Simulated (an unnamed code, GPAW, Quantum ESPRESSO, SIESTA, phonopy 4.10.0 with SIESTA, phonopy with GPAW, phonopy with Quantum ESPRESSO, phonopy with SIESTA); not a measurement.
# Ba3Al (Pm-3m): modes at Γ in several programs, part 2 of 2

Wanted: relaxed cell and Γ modes of Ba3Al (Pm-3m), from more than one program.

Quantum ESPRESSO 7.5; DFT LDA, scalar-relativistic, plane waves, JTH PAW pseudopotentials (first level; the others are named where they enter).

So far, highest optical zone-centre mode (no LO-TO term) (cm⁻¹): step 5 (from forces to phonons, Quantum ESPRESSO LDA (own cell)) 96.8; step 8 (from forces to phonons, GPAW LDA (own cell)) 96.2.

The structure was built from a prototype and need not be the compound's stable phase.

**10. Displaced cells, SIESTA LDA TZP**

Strictly confined atomic orbitals (TZP) keep the basis small; forces then carry an error of the basis and a ripple from the real-space grid.

This step: DFT LDA, numerical atomic orbitals (TZP), PseudoDojo norm-conserving pseudopotentials converted to PSML (SIESTA 5.4.2).

Input file forces.py:

```python
import os
import numpy as np
from ase.io import read, write
from ase.units import Rydberg
from ase.calculators.siesta import Siesta
from ase.calculators.siesta.parameters import Species
from glob import glob

def calculator(label):
    return Siesta(label='siesta', directory=label, command='mpirun -n 4 siesta < PREFIX.fdf > PREFIX.out', xc='PW92', basis_set='TZP',
                  energy_shift=0.005 * Rydberg, mesh_cutoff=800 * Rydberg, spin='non-polarized', pseudo_path=os.path.abspath('pseudo'), symlink_pseudos=True,
                  species=[Species(symbol=e, basis_set='TZP', pseudopotential=e + '.psml') for e in ['Al', 'Ba']],
                  fdf_arguments={'kgrid.MonkhorstPack': ['8 0 0 0.0', '0 8 0 0.0', '0 0 8 0.0'], 'SCF.DM.Tolerance': 1e-6, 'MaxSCFIterations': 200, 'SCF.MustConverge': True,
                                 'ElectronicTemperature': '0.1 eV', 'SCF.Mixer.Weight': 0.2, 'SCF.Mixer.History': 8, 'Diag.ParallelOverK': True,
                                 'Grid.CellSampling': ['0.5 0.5 0.0', '0.5 0.0 0.5', '0.0 0.5 0.5']})

forces = []
for name in sorted(glob('POSCAR-*')):
    atoms = read(name, format='vasp')
    atoms.calc = calculator(name.replace('POSCAR', 'disp'))
    forces.append(atoms.get_forces())
    print(name, 'energy', round(atoms.get_potential_energy(), 6), 'eV  largest force', round(float(abs(forces[-1]).max()), 5), 'eV/A', flush=True)
np.save('forces.npy', np.array(forces))
```

Input file POSCAR:

```
Al Ba
 1.0000000000000000
     5.3741367000000002    0.0000000000000000    0.0000000000000000
     0.0000000000000000    5.3741367000000002    0.0000000000000000
     0.0000000000000000    0.0000000000000000    5.3741367000000002
 Al  Ba 
   1   3
Direct
  0.0000000000000000  0.0000000000000000  0.0000000000000000
  0.0000000000000000  0.5000000000000000  0.5000000000000000
  0.5000000000000000  0.0000000000000000  0.5000000000000000
  0.5000000000000000  0.5000000000000000  0.0000000000000000
```

Input file displace.py:

```python
import phonopy
from phonopy.interface.calculator import read_crystal_structure, write_supercells_with_displacements

cell, info = read_crystal_structure('POSCAR', interface_mode='vasp')
ph = phonopy.Phonopy(cell, supercell_matrix=[1, 1, 1], primitive_matrix='P')
ph.generate_displacements(distance=0.02)
write_supercells_with_displacements('vasp', ph.supercell, ph.supercells_with_displacements)
ph.save('phonopy_disp.yaml')
print(len(ph.supercells_with_displacements), 'displaced supercells of', len(ph.supercell), 'atoms')
```

Started as:

```bash
python displace.py
python forces.py
```

Numbers from this step:

| Property | Result |
| --- | --- |
| net force left over, by displaced cell | 8.00e-5, 1.00e-5 eV/Å |

The largest force components lie between 0.076 and 0.14 eV/Å.

**11. Force constants by phonopy, SIESTA LDA TZP**

Input file phonons.py:

```python
import numpy as np
import phonopy

ph = phonopy.load('phonopy_disp.yaml', produce_fc=False, is_nac=False)
f = np.load('forces.npy')
ph.forces = f - f.mean(axis=1, keepdims=True)
ph.produce_force_constants()
ph.symmetrize_force_constants()
ph.run_qpoints([[0, 0, 0]])
print('THz', np.round(ph.qpoints.frequencies[0], 3))
ph.set_irreps([0, 0, 0], degeneracy_tolerance=0.05)
ph.show_irreps()
```

Started as:

```bash
python phonons.py
```

Numbers from this step:

```yaml
highest_optical_zone_centre_mode_no_lo_to_term: 203.2 cm⁻¹
lowest_optical_zone_centre_mode: 85.25 cm⁻¹
```

No LO-TO term; unit eigenvectors of the mass-weighted matrix. The modes at Γ (shares of kinetic energy by element, %):

```csv
mode,frequency (cm⁻¹),symmetry,Al %,Ba %
1,0.0,T1u,6,94
2,0.0,T1u,6,94
3,0.0,T1u,6,94
4,85.2,T2u,0,100
5,85.2,T2u,0,100
6,85.2,T2u,0,100
7,167.0,T1u,2,98
8,167.0,T1u,2,98
9,167.0,T1u,2,98
10,203.2,T1u,92,8
11,203.2,T1u,92,8
12,203.2,T1u,92,8
```

Displacements in mode 5 (85.2 cm⁻¹), the largest set to 1:
```
Al1  0.00  0.00  0.00
Ba2  0.00 -0.49  1.00
Ba3  0.02  0.00 -1.00
Ba4 -0.02  0.49  0.00
```

Displacements in mode 12 (203.2 cm⁻¹), the largest set to 1:
```
Al1  0.00  1.00 -0.50
Ba2  0.00 -0.09  0.05
Ba3  0.00 -0.01  0.05
Ba4  0.00 -0.09  0.00
```

The highest optical mode goes from 97 cm⁻¹ in the first level to 203 cm⁻¹ in the same cell. The imaginary modes of the first level are gone.

**12. The two compared: Quantum ESPRESSO LDA JTH PAW 40 (own cell) and SIESTA LDA TZP**

Numbers from this step:

- root-mean-square difference: 95.85 cm⁻¹
- largest difference: 106.3 cm⁻¹

Optical modes, paired by symmetry label. Frequencies side by side, by row:

| q (reciprocal lattice) | mode | Quantum ESPRESSO LDA JTH PAW 40 (own cell) (cm⁻¹) | SIESTA LDA TZP (cm⁻¹) |
| --- | --- | --- | --- |
| 0 0 0 | 1 | -12.97 | 85.25 |
| 0 0 0 | 2 | -12.97 | 85.25 |
| 0 0 0 | 3 | -12.97 | 85.25 |
| 0 0 0 | 7 | 85.75 | 167 |
| 0 0 0 | 8 | 85.75 | 167 |
| 0 0 0 | 9 | 85.75 | 167 |
| 0 0 0 | 10 | 96.81 | 203.2 |
| 0 0 0 | 11 | 96.81 | 203.2 |
| 0 0 0 | 12 | 96.81 | 203.2 |

The largest difference on the solved modes is 106.3 cm⁻¹, 110 % of the first level's highest frequency, on a mode that goes from 97 to 203 cm⁻¹.

**13. All levels side by side**

Results are set side by side.

Optical modes at the zone centre, no LO-TO term. Levels:

| level | volume (Å³/atom) | highest (cm⁻¹) | median (cm⁻¹) | lowest optical (cm⁻¹) | imaginary modes |
| --- | --- | --- | --- | --- | --- |
| Quantum ESPRESSO LDA JTH PAW 40 (own cell) | 38.8 | 96.8 | 85.8 | -13 | 3 |
| GPAW LDA 600 (own cell) | 38.85 | 96.2 | 85.1 | -14.7 | 3 |
| SIESTA LDA TZP | 38.8 | 203.2 | 167 | 85.2 | 0 |

The highest mode spans 96.2 to 203.2 cm⁻¹ over the rows.

**14. Summary of results**

| Item | Value |
| --- | --- |
| space group after relaxation | Pm-3m |
| highest and lowest optical mode, Quantum ESPRESSO LDA JTH PAW 40 (own cell) | 97 and -13 cm⁻¹ |
| highest and lowest optical mode, GPAW LDA 600 (own cell) | 96 and -15 cm⁻¹ |
| highest and lowest optical mode, SIESTA LDA TZP | 203 and 85 cm⁻¹ |
| highest optical zone-centre mode (no LO-TO term) (first level) | 96.8 cm⁻¹ |

In words: With Quantum ESPRESSO LDA the optical modes of Ba3Al at the zone centre run from 13i to 97 cm⁻¹, so the structure is a saddle point at this level. In the first level's cell, SIESTA LDA TZP misses Quantum ESPRESSO LDA JTH PAW 40 by 99 % of its highest frequency (root mean square). Each in its own relaxed cell, GPAW LDA 600 misses Quantum ESPRESSO LDA JTH PAW 40 by 1.1 % of its highest frequency (root mean square). GPAW LDA 600 (own cell) and SIESTA LDA TZP stand 100 % apart by the same measure. Imaginary modes count as negative numbers here; near zero a small change of the force constants moves a frequency far, so these shares overstate differences in soft modes and another measure could rank the levels otherwise. Where modes are paired by rank, a crossing of modes can hide larger changes than these shares show. Only Quantum ESPRESSO LDA JTH PAW 40 (own cell) and GPAW LDA 600 (own cell) have imaginary modes at the zone centre. These are harmonic frequencies at zero temperature: anharmonic shifts and linewidths and thermal expansion are left out. Spin-orbit coupling is left out, which can matter for the heavy elements here. In a metal the frequencies hang on the k mesh and the smearing, most of all near Kohn anomalies. The runs are without spin polarisation, although the cell has an odd electron count or an open d or f shell, so a magnetic state was not tested. The unnamed code's run uses PAW files made for PBE under another functional. The structure is a hypothetical one, built on a prototype. The electrons are smeared by 0.1 eV in the forces, which acts like an electron temperature; in a metal or semimetal, modes can move by several per cent with it and with the k mesh.

[Host names and launcher messages were left out of these logs when they were recorded.]

[Logs are printed without paths, hosts, clocks, repeated set-up lines and the standing remarks that a program may print on its own settings, such as how far it seeks lower states.]

[Hosts, paths, dates, database ids (printed as entryN), source tags and the programs' standing remarks are cut or masked in the printed files.]
